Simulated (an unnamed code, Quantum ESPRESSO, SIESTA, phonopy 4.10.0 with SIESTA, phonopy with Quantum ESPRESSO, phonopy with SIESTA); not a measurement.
# Cs3In (Fm-3m): frozen phonons in the unit cell, part 2 of 2

Wanted: relaxed cell and Γ modes of Cs3In (Fm-3m), from more than one program.

Quantum ESPRESSO 7.5; DFT LDA, scalar-relativistic, plane waves, PseudoDojo norm-conserving pseudopotentials (first level; the others are named where they enter).

So far, highest optical zone-centre mode (no LO-TO term) (cm⁻¹): step 5 (from forces to phonons, Quantum ESPRESSO LDA (own cell)) 58.0.

The structure was built from a prototype and need not be the compound's stable phase.

## (7) Forces on displaced atoms, SIESTA LDA DZP (own cell)

Level of this step: DFT LDA, numerical atomic orbitals (DZP), PseudoDojo norm-conserving pseudopotentials converted to PSML (SIESTA).

File forces.py:

```python
import os
import numpy as np
from ase.io import read, write
from ase.units import Rydberg
from ase.calculators.siesta import Siesta
from ase.calculators.siesta.parameters import Species
from glob import glob

def calculator(label):
    return Siesta(label='siesta', directory=label, command='mpirun -n 4 siesta < PREFIX.fdf > PREFIX.out', xc='PW92', basis_set='DZP',
                  energy_shift=0.005 * Rydberg, mesh_cutoff=800 * Rydberg, spin='non-polarized', pseudo_path=os.path.abspath('pseudo'), symlink_pseudos=True,
                  species=[Species(symbol=e, basis_set='DZP', pseudopotential=e + '.psml') for e in ['Cs', 'In']],
                  fdf_arguments={'kgrid.MonkhorstPack': ['8 0 0 0.0', '0 8 0 0.0', '0 0 8 0.0'], 'SCF.DM.Tolerance': 1e-6, 'MaxSCFIterations': 200, 'SCF.MustConverge': True,
                                 'ElectronicTemperature': '0.1 eV', 'SCF.Mixer.Weight': 0.2, 'SCF.Mixer.History': 8, 'Diag.ParallelOverK': True,
                                 'Grid.CellSampling': ['0.5 0.5 0.0', '0.5 0.0 0.5', '0.0 0.5 0.5']})

forces = []
for name in sorted(glob('POSCAR-*')):
    atoms = read(name, format='vasp')
    atoms.calc = calculator(name.replace('POSCAR', 'disp'))
    forces.append(atoms.get_forces())
    print(name, 'energy', round(atoms.get_potential_energy(), 6), 'eV  largest force', round(float(abs(forces[-1]).max()), 5), 'eV/A', flush=True)
np.save('forces.npy', np.array(forces))
```

File POSCAR:

```
Cs In
 1.0000000000000000
     0.0000000000000000    5.0328210000000002    5.0328209999999993
     5.0328210000000002    0.0000000000000000    5.0328209999999993
     5.0328210000000002    5.0328210000000002    0.0000000000000000
 Cs  In 
   3   1
Direct
  0.2500000000000000  0.2500000000000000  0.2500000000000000
  0.7500000000000001  0.7500000000000001  0.7499999999999999
  0.5000000000000000  0.5000000000000000  0.5000000000000000
  0.0000000000000000  0.0000000000000000 -0.0000000000000000
```

File displace.py:

```python
import phonopy
from phonopy.interface.calculator import read_crystal_structure, write_supercells_with_displacements

cell, info = read_crystal_structure('POSCAR', interface_mode='vasp')
ph = phonopy.Phonopy(cell, supercell_matrix=[1, 1, 1], primitive_matrix='P')
ph.generate_displacements(distance=0.01)
write_supercells_with_displacements('vasp', ph.supercell, ph.supercells_with_displacements)
ph.save('phonopy_disp.yaml')
print(len(ph.supercells_with_displacements), 'displaced supercells of', len(ph.supercell), 'atoms')
```

On the command line:

```
> python displace.py
> python forces.py
```

What it wrote:

```text
POSCAR-001 energy -3713.389841 eV  largest force 0.00647 eV/A
POSCAR-002 energy -3713.389856 eV  largest force 0.00413 eV/A
POSCAR-003 energy -3713.389866 eV  largest force 0.00291 eV/A
```

Numbers from this step:

```
net force left over, by displaced cell : 1.00e-5, 1.00e-5, 9.00e-5 eV/Å
```

The largest force components lie between 0.0029 and 0.0065 eV/Å; forces this small want a tight SCF.

## (8) Force constants by phonopy, SIESTA LDA DZP (own cell)

File phonons.py:

```python
import numpy as np
import phonopy

ph = phonopy.load('phonopy_disp.yaml', produce_fc=False, is_nac=False)
f = np.load('forces.npy')
ph.forces = f - f.mean(axis=1, keepdims=True)
ph.produce_force_constants()
ph.symmetrize_force_constants()
ph.run_qpoints([[0, 0, 0]])
print('THz', np.round(ph.qpoints.frequencies[0], 3))
ph.set_irreps([0, 0, 0], degeneracy_tolerance=0.05)
ph.show_irreps()
```

On the command line:

```
> python phonons.py
```

What it wrote:

```text
THz [-0.    -0.     0.     0.808  0.808  0.808  1.476  1.476  1.476  1.574
  1.574  1.574]

-------------------------------
  Irreducible representations
-------------------------------
q-point: [0. 0. 0.]
Point group: m-3m
Point group at q-point: m-3m

Original rotation matrices:

     1         2         3         4         5         6
 --------  --------  --------  --------  --------  --------
  1  0  0  -1  0  0   1  1  1  -1 -1 -1   0  1  0   0 -1  0
  0  1  0   0 -1  0   0  0 -1   0  0  1   1  0  0  -1  0  0
  0  0  1   0  0 -1  -1  0  0   1  0  0  -1 -1 -1   1  1  1

     7         8         9        10        11        12
 --------  --------  --------  --------  --------  --------
  0  0 -1   0  0  1  -1 -1 -1   1  1  1   0 -1  0   0  1  0
  1  1  1  -1 -1 -1   0  0  1   0  0 -1  -1  0  0   1  0  0
  0 -1  0   0  1  0   0  1  0   0 -1  0   0  0 -1   0  0  1

    13        14        15        16        17        18
 --------  --------  --------  --------  --------  --------
  0  0  1   0  0 -1  -1  0  0   1  0  0   0  0  1   0  0 -1
 -1 -1 -1   1  1  1   0 -1  0   0  1  0   1  0  0  -1  0  0
  1  0  0  -1  0  0   1  1  1  -1 -1 -1   0  1  0   0 -1  0

    19        20        21        22        23        24
 --------  --------  --------  --------  --------  --------
 -1  0  0   1  0  0  -1 -1 -1   1  1  1   0 -1  0   0  1  0
  1  1  1  -1 -1 -1   0  1  0   0 -1  0   0  0 -1   0  0  1
  0  0 -1   0  0  1   1  0  0  -1  0  0   1  1  1  -1 -1 -1

    25        26        27        28        29        30
 --------  --------  --------  --------  --------  --------
  0  1  0   0 -1  0   0  0 -1   0  0  1   1  0  0  -1  0  0
 -1 -1 -1   1  1  1   0 -1  0   0  1  0   0  0  1   0  0 -1
  0  0  1   0  0 -1  -1  0  0   1  0  0  -1 -1 -1   1  1  1

    31        32        33        34        35        36
 --------  --------  --------  --------  --------  --------
  1  1  1  -1 -1 -1   0  1  0   0 -1  0   0  0 -1   0  0  1
[...]
37        38        39        40        41        42
 --------  --------  --------  --------  --------  --------
[...]
43        44        45        46        47        48
 --------  --------  --------  --------  --------  --------
[...]
Transformation matrix:

 0.000  0.500  0.500
 0.500  0.000  0.500
 0.500  0.500  0.000

Rotation matrices after transformation matrix:

     E         i        C4        S4       C4^2       sgh
 --------  --------  --------  --------  --------  --------
[...]
C4        S4       C4^2       sgh       C2        sgd
 --------  --------  --------  --------  --------  --------
[...]
C4^2       sgh       C2        sgd       C3        S6
 --------  --------  --------  --------  --------  --------
[...]
C2        sgd       C3        S6        C4        S4
 --------  --------  --------  --------  --------  --------
[...]
C3        S6        C2        sgd       C3        S6
 --------  --------  --------  --------  --------  --------
[...]
C4        S4        C3        S6        C4        S4
 --------  --------  --------  --------  --------  --------
[...]
0  1  0   0 -1  0   0  0  1   0  0 -1   0  0  1   0  0 -1
  1  0  0  -1  0  0   1  0  0  -1  0  0   0 -1  0   0  1  0

    C3        S6        C2        sgd       C3        S6
 --------  --------  --------  --------  --------  --------
  0 -1  0   0  1  0  -1  0  0   1  0  0   0 -1  0   0  1  0
  0  0  1   0  0 -1   0  0  1   0  0 -1   0  0 -1   0  0  1
 -1  0  0   1  0  0   0  1  0   0 -1  0   1  0  0  -1  0  0

    C2        sgd       C3        S6        C4        S4
 --------  --------  --------  --------  --------  --------
 -1  0  0   1  0  0   0  1  0   0 -1  0   1  0  0  -1  0  0
  0  0 -1   0  0  1   0  0 -1   0  0  1   0  0 -1   0  0  1
  0 -1  0   0  1  0  -1  0  0   1  0  0   0  1  0   0 -1  0

Character table:

  1 (  -0.000): T1u
    ( 3,   0.0) ( 3, 180.0) ( 1,   0.0) ( 1, 180.0) ( 1, 180.0) ( 1,   0.0)
    ( 1,   0.0) ( 1, 180.0) ( 1, 180.0) ( 1,   0.0) ( 1, 180.0) ( 1,   0.0)
    ( 1, 180.0) ( 1,   0.0) ( 1, 180.0) ( 1,   0.0) ( 0,   0.0) ( 0,   0.0)
    ( 1, 180.0) ( 1,   0.0) ( 0,   0.0) ( 0,   0.0) ( 1,   0.0) ( 1, 180.0)
    ( 0,   0.0) ( 0,   0.0) ( 1, 180.0) ( 1,   0.0) ( 0,   0.0) ( 0,   0.0)
    ( 1,   0.0) ( 1, 180.0) ( 0,   0.0) ( 0,   0.0) ( 1,   0.0) ( 1, 180.0)
    ( 0,   0.0) ( 0,   0.0) ( 1, 180.0) ( 1,   0.0) ( 0,   0.0) ( 0,   0.0)
    ( 1, 180.0) ( 1,   0.0) ( 0,   0.0) ( 0,   0.0) ( 1,   0.0) ( 1, 180.0)

  4 (   0.808): T1u
    ( 3,   0.0) ( 3, 180.0) ( 1,   0.0) ( 1, 180.0) ( 1, 180.0) ( 1,   0.0)
    ( 1,   0.0) ( 1, 180.0) ( 1, 180.0) ( 1,   0.0) ( 1, 180.0) ( 1,   0.0)
    ( 1, 180.0) ( 1,   0.0) ( 1, 180.0) ( 1,   0.0) ( 0,   0.0) ( 0,   0.0)
    ( 1, 180.0) ( 1,   0.0) ( 0,   0.0) ( 0,   0.0) ( 1,   0.0) ( 1, 180.0)
    ( 0,   0.0) ( 0,   0.0) ( 1, 180.0) ( 1,   0.0) ( 0,   0.0) ( 0,   0.0)
    ( 1,   0.0) ( 1, 180.0) ( 0,   0.0) ( 0,   0.0) ( 1,   0.0) ( 1, 180.0)
    ( 0,   0.0) ( 0,   0.0) ( 1, 180.0) ( 1,   0.0) ( 0,   0.0) ( 0,   0.0)
    ( 1, 180.0) ( 1,   0.0) ( 0,   0.0) ( 0,   0.0) ( 1,   0.0) ( 1, 180.0)

  7 (   1.476): T2g
[...]
10 (   1.574): T1u
    ( 3,   0.0) ( 3, 180.0) ( 1,   0.0) ( 1, 180.0) ( 1, 180.0) ( 1,   0.0)
    ( 1,   0.0) ( 1, 180.0) ( 1, 180.0) ( 1,   0.0) ( 1, 180.0) ( 1,   0.0)
    ( 1, 180.0) ( 1,   0.0) ( 1, 180.0) ( 1,   0.0) ( 0,   0.0) ( 0,   0.0)
    ( 1, 180.0) ( 1,   0.0) ( 0,   0.0) ( 0,   0.0) ( 1,   0.0) ( 1, 180.0)
    ( 0,   0.0) ( 0,   0.0) ( 1, 180.0) ( 1,   0.0) ( 0,   0.0) ( 0,   0.0)
    ( 1,   0.0) ( 1, 180.0) ( 0,   0.0) ( 0,   0.0) ( 1,   0.0) ( 1, 180.0)
    ( 0,   0.0) ( 0,   0.0) ( 1, 180.0) ( 1,   0.0) ( 0,   0.0) ( 0,   0.0)
    ( 1, 180.0) ( 1,   0.0) ( 0,   0.0) ( 0,   0.0) ( 1,   0.0) ( 1, 180.0)
```

Worked out from the results:

```
highest optical zone-centre mode (no LO-TO term) : 52.49 cm⁻¹
lowest optical zone-centre mode                  : 26.97 cm⁻¹
```

No LO-TO term; unit eigenvectors of the mass-weighted matrix. The modes at Γ (shares of kinetic energy by element, %):

| mode | frequency (cm⁻¹) | symmetry | Cs % | In % |
| --- | --- | --- | --- | --- |
| 1 | 0.0 | T1u | 78 | 22 |
| 2 | 0.0 | T1u | 78 | 22 |
| 3 | 0.0 | T1u | 78 | 22 |
| 4 | 27.0 | T1u | 42 | 58 |
| 5 | 27.0 | T1u | 42 | 58 |
| 6 | 27.0 | T1u | 42 | 58 |
| 7 | 49.2 | T2g | 100 | 0 |
| 8 | 49.2 | T2g | 100 | 0 |
| 9 | 49.2 | T2g | 100 | 0 |
| 10 | 52.5 | T1u | 80 | 20 |
| 11 | 52.5 | T1u | 80 | 20 |
| 12 | 52.5 | T1u | 80 | 20 |

Displacements in mode 5 (27.0 cm⁻¹), the largest set to 1:
```
Cs1  0.00  0.00 -0.04
Cs2  0.00  0.00 -0.04
Cs3 -0.02 -0.02 -0.79
In4  0.03  0.02  1.00
```

Displacements in mode 12 (52.5 cm⁻¹), the largest set to 1:
```
Cs1  0.07 -0.35 -0.86
Cs2  0.07 -0.35 -0.86
Cs3 -0.08  0.41  1.00
In4 -0.07  0.34  0.83
```

The highest optical mode goes from 58 cm⁻¹ in the first level to 52 cm⁻¹, in a cell 28.3 % larger, which alone would push it that way.

## (9) Side by side: Quantum ESPRESSO LDA PseudoDojo 62 (own cell) and SIESTA LDA DZP (own cell)

Both runs label their modes, so like is set beside like.

The SIESTA run has an energy shift of 0.005 Ry.

Worked out from the results:

| Quantity | Value |
| --- | --- |
| root-mean-square difference | 8.1 cm⁻¹ |
| largest difference | 12.91 cm⁻¹ |

Optical modes, paired by symmetry label. Frequencies side by side, by row:

| q (reciprocal lattice) | mode | Quantum ESPRESSO LDA PseudoDojo 62 (own cell) (cm⁻¹) | SIESTA LDA DZP (own cell) (cm⁻¹) |
| --- | --- | --- | --- |
| 0 0 0 | 4 | 39.88 | 26.97 |
| 0 0 0 | 5 | 39.88 | 26.97 |
| 0 0 0 | 6 | 39.88 | 26.97 |
| 0 0 0 | 7 | 48.92 | 49.22 |
| 0 0 0 | 8 | 48.92 | 49.22 |
| 0 0 0 | 9 | 48.92 | 49.22 |
| 0 0 0 | 10 | 57.98 | 52.49 |
| 0 0 0 | 11 | 57.98 | 52.49 |
| 0 0 0 | 12 | 57.98 | 52.49 |

The largest difference on the solved modes is 12.9 cm⁻¹, 22 % of the first level's highest frequency, on a mode that goes from 40 to 27 cm⁻¹. With one functional a miss of this size is no scatter between programs: it points to the atomic-orbital basis or the pseudopotentials of the second run.

## (10) Displaced cells, SIESTA LDA TZP

Strictly confined atomic orbitals (TZP) keep the basis small; forces then carry an error of the basis and a ripple from the real-space grid.

This step: DFT LDA, numerical atomic orbitals (TZP), PseudoDojo norm-conserving pseudopotentials converted to PSML (SIESTA 5.4.2).

forces.py: that of step 7 with these lines changed.

```diff
@@ -9,5 +9,5 @@
 def calculator(label):
-    return Siesta(label='siesta', directory=label, command='mpirun -n 4 siesta < PREFIX.fdf > PREFIX.out', xc='PW92', basis_set='DZP',
-                  energy_shift=0.005 * Rydberg, mesh_cutoff=800 * Rydberg, spin='non-polarized', pseudo_path=os.path.abspath('pseudo'), symlink_pseudos=True,
-                  species=[Species(symbol=e, basis_set='DZP', pseudopotential=e + '.psml') for e in ['Cs', 'In']],
+    return Siesta(label='siesta', directory=label, command='mpirun -n 4 siesta < PREFIX.fdf > PREFIX.out', xc='PW92', basis_set='TZP',
+                  energy_shift=0.01 * Rydberg, mesh_cutoff=800 * Rydberg, spin='non-polarized', pseudo_path=os.path.abspath('pseudo'), symlink_pseudos=True,
+                  species=[Species(symbol=e, basis_set='TZP', pseudopotential=e + '.psml') for e in ['Cs', 'In']],
                   fdf_arguments={'kgrid.MonkhorstPack': ['8 0 0 0.0', '0 8 0 0.0', '0 0 8 0.0'], 'SCF.DM.Tolerance': 1e-6, 'MaxSCFIterations': 200, 'SCF.MustConverge': True,
```

File POSCAR:

```
Cs In
 1.0000000000000000
     0.0000000000000000    4.6315255999999980    4.6315255999999989
     4.6315255999999971    0.0000000000000000    4.6315255999999989
     4.6315255999999971    4.6315255999999980    0.0000000000000000
 Cs  In 
   3   1
Direct
  0.2500000000000000  0.2500000000000000  0.2500000000000000
  0.7500000000000000  0.7499999999999999  0.7500000000000001
  0.5000000000000000  0.5000000000000000  0.5000000000000000
  0.0000000000000000 -0.0000000000000000  0.0000000000000000
```

displace.py is that of step 7.

On the command line:

```
> python displace.py
> python forces.py
```

What it wrote:

```text
POSCAR-001 energy -3711.960195 eV  largest force 0.01296 eV/A
POSCAR-002 energy -3711.960224 eV  largest force 0.00832 eV/A
POSCAR-003 energy -3711.960226 eV  largest force 0.00859 eV/A
```

Numbers from this step:

```yaml
net_force_left_over_by_displaced_cell: 9.00e-5, 4.00e-5, 3.50e-4 eV/Å
```

The largest force components lie between 0.0083 and 0.013 eV/Å.

## (11) From forces to phonons, SIESTA LDA TZP

phonons.py is that of step 8.

On the command line:

```
> python phonons.py
```

What it wrote:

```text
THz [-0.     0.     0.     1.464  1.464  1.464  2.072  2.072  2.072  2.252
  2.252  2.252]

-------------------------------
  Irreducible representations
-------------------------------
q-point: [0. 0. 0.]
Point group: m-3m
Point group at q-point: m-3m

Original rotation matrices:

     1         2         3         4         5         6
 --------  --------  --------  --------  --------  --------
  1  0  0  -1  0  0   1  1  1  -1 -1 -1   0  1  0   0 -1  0
  0  1  0   0 -1  0   0  0 -1   0  0  1   1  0  0  -1  0  0
  0  0  1   0  0 -1  -1  0  0   1  0  0  -1 -1 -1   1  1  1

     7         8         9        10        11        12
 --------  --------  --------  --------  --------  --------
[...]
13        14        15        16        17        18
 --------  --------  --------  --------  --------  --------
[...]
37        38        39        40        41        42
[...]
43        44        45        46        47        48
[...]
Transformation matrix:

 0.000  0.500  0.500
 0.500  0.000  0.500
 0.500  0.500  0.000
[...]
C4^2       sgh       C2        sgd       C3        S6
[...]
C2        sgd       C3        S6        C4        S4
[...]
C3        S6        C2        sgd       C3        S6
[...]
C4        S4        C3        S6        C4        S4
[...]
C3        S6        C2        sgd       C3        S6
 --------  --------  --------  --------  --------  --------
[...]
C2        sgd       C3        S6        C4        S4
 --------  --------  --------  --------  --------  --------
[...]
0  0 -1   0  0  1   0  0 -1   0  0  1   0  0 -1   0  0  1
  0 -1  0   0  1  0  -1  0  0   1  0  0   0  1  0   0 -1  0

Character table:

  1 (  -0.000): T1u
    ( 3,   0.0) ( 3, 180.0) ( 1,   0.0) ( 1, 180.0) ( 1, 180.0) ( 1,   0.0)
    ( 1,   0.0) ( 1, 180.0) ( 1, 180.0) ( 1,   0.0) ( 1, 180.0) ( 1,   0.0)
    ( 1, 180.0) ( 1,   0.0) ( 1, 180.0) ( 1,   0.0) ( 0,   0.0) ( 0,   0.0)
[...]
4 (   1.464): T1u
[...]
7 (   2.072): T2g
[...]
10 (   2.252): T1u
[...]
( 0,   0.0) ( 0,   0.0) ( 1, 180.0) ( 1,   0.0) ( 0,   0.0) ( 0,   0.0)
    ( 1, 180.0) ( 1,   0.0) ( 0,   0.0) ( 0,   0.0) ( 1,   0.0) ( 1, 180.0)
```

Worked out from the results:

| Item | Value |
| --- | --- |
| highest optical zone-centre mode (no LO-TO term) | 75.12 cm⁻¹ |
| lowest optical zone-centre mode | 48.83 cm⁻¹ |

No LO-TO term; unit eigenvectors of the mass-weighted matrix. The modes at Γ (shares of kinetic energy by element, %):

| mode | frequency (cm⁻¹) | symmetry | Cs % | In % |
| --- | --- | --- | --- | --- |
| 1 | 0.0 | T1u | 78 | 22 |
| 2 | 0.0 | T1u | 78 | 22 |
| 3 | 0.0 | T1u | 78 | 22 |
| 4 | 48.8 | T1u | 55 | 45 |
| 5 | 48.8 | T1u | 55 | 45 |
| 6 | 48.8 | T1u | 55 | 45 |
| 7 | 69.1 | T2g | 100 | 0 |
| 8 | 69.1 | T2g | 100 | 0 |
| 9 | 69.1 | T2g | 100 | 0 |
| 10 | 75.1 | T1u | 67 | 33 |
| 11 | 75.1 | T1u | 67 | 33 |
| 12 | 75.1 | T1u | 67 | 33 |

The highest optical mode goes from 58 cm⁻¹ in the first level to 75 cm⁻¹ in the same cell.

## (12) Side by side: Quantum ESPRESSO LDA PseudoDojo 62 (own cell) and SIESTA LDA TZP

The SIESTA run has an energy shift of 0.01 Ry.

Worked out from the results:

```
root-mean-square difference : 16.14 cm⁻¹
largest difference          : 20.19 cm⁻¹
```

Optical modes, paired by symmetry label. Frequencies side by side, by row:

| q (reciprocal lattice) | mode | Quantum ESPRESSO LDA PseudoDojo 62 (own cell) (cm⁻¹) | SIESTA LDA TZP (cm⁻¹) |
| --- | --- | --- | --- |
| 0 0 0 | 4 | 39.88 | 48.83 |
| 0 0 0 | 5 | 39.88 | 48.83 |
| 0 0 0 | 6 | 39.88 | 48.83 |
| 0 0 0 | 7 | 48.92 | 69.11 |
| 0 0 0 | 8 | 48.92 | 69.11 |
| 0 0 0 | 9 | 48.92 | 69.11 |
| 0 0 0 | 10 | 57.98 | 75.12 |
| 0 0 0 | 11 | 57.98 | 75.12 |
| 0 0 0 | 12 | 57.98 | 75.12 |

The largest difference on the solved modes is 20.2 cm⁻¹, 35 % of the first level's highest frequency, on a mode that goes from 49 to 69 cm⁻¹. With one functional a miss of this size is no scatter between programs: it points to the atomic-orbital basis or the pseudopotentials of the second run.

## (13) The ladder

Results are set side by side.

Optical modes at the zone centre, no LO-TO term. Levels:

| level | volume (Å³/atom) | highest (cm⁻¹) | median (cm⁻¹) | lowest optical (cm⁻¹) | imaginary modes |
| --- | --- | --- | --- | --- | --- |
| Quantum ESPRESSO LDA PseudoDojo 62 (own cell) | 49.67 | 58 | 48.9 | 39.9 | 0 |
| SIESTA LDA DZP (own cell) | 63.74 | 52.5 | 49.2 | 27 | 0 |
| SIESTA LDA TZP | 49.67 | 75.1 | 69.1 | 48.8 | 0 |

The highest mode spans 52.5 to 75.1 cm⁻¹ over the rows.

## (14) Outcome

| Property | Result |
| --- | --- |
| space group after relaxation | Fm-3m |
| highest and lowest optical mode, Quantum ESPRESSO LDA PseudoDojo 62 (own cell) | 58 and 40 cm⁻¹ |
| highest and lowest optical mode, SIESTA LDA DZP (own cell) | 52 and 27 cm⁻¹ |
| highest and lowest optical mode, SIESTA LDA TZP | 75 and 49 cm⁻¹ |
| highest optical zone-centre mode (no LO-TO term) (first level) | 58.0 cm⁻¹ |

In words: With Quantum ESPRESSO LDA the optical modes of Cs3In at the zone centre run from 40 to 58 cm⁻¹, so it is stable at Γ. In the first level's cell, SIESTA LDA TZP misses Quantum ESPRESSO LDA PseudoDojo 62 by 28 % of its highest frequency (root mean square). Each in its own relaxed cell, SIESTA LDA DZP misses Quantum ESPRESSO LDA PseudoDojo 62 by 14 % of its highest frequency (root mean square). SIESTA LDA DZP (own cell) and SIESTA LDA TZP stand 37 % apart by the same measure. No row of the table has an imaginary mode at the zone centre; other wavevectors were not solved. These are harmonic frequencies at zero temperature: anharmonic shifts and linewidths and thermal expansion are left out. Spin-orbit coupling is left out, which can matter for the heavy elements here. In a metal the frequencies hang on the k mesh and the smearing, most of all near Kohn anomalies. The unnamed code's run uses PAW files made for PBE under another functional. The structure is a hypothetical one, built on a prototype. The electrons are smeared by 0.1 eV in the forces, which acts like an electron temperature; in a metal or semimetal, modes can move by several per cent with it and with the k mesh.

[Host names and launcher messages were left out of these logs when they were recorded.]

[Logs are printed without paths, hosts, clocks, repeated set-up lines and the standing remarks that a program may print on its own settings, such as how far it seeks lower states.]

[Hosts, paths, dates, database ids (printed as entryN), source tags and the programs' standing remarks are cut or masked in the printed files.]
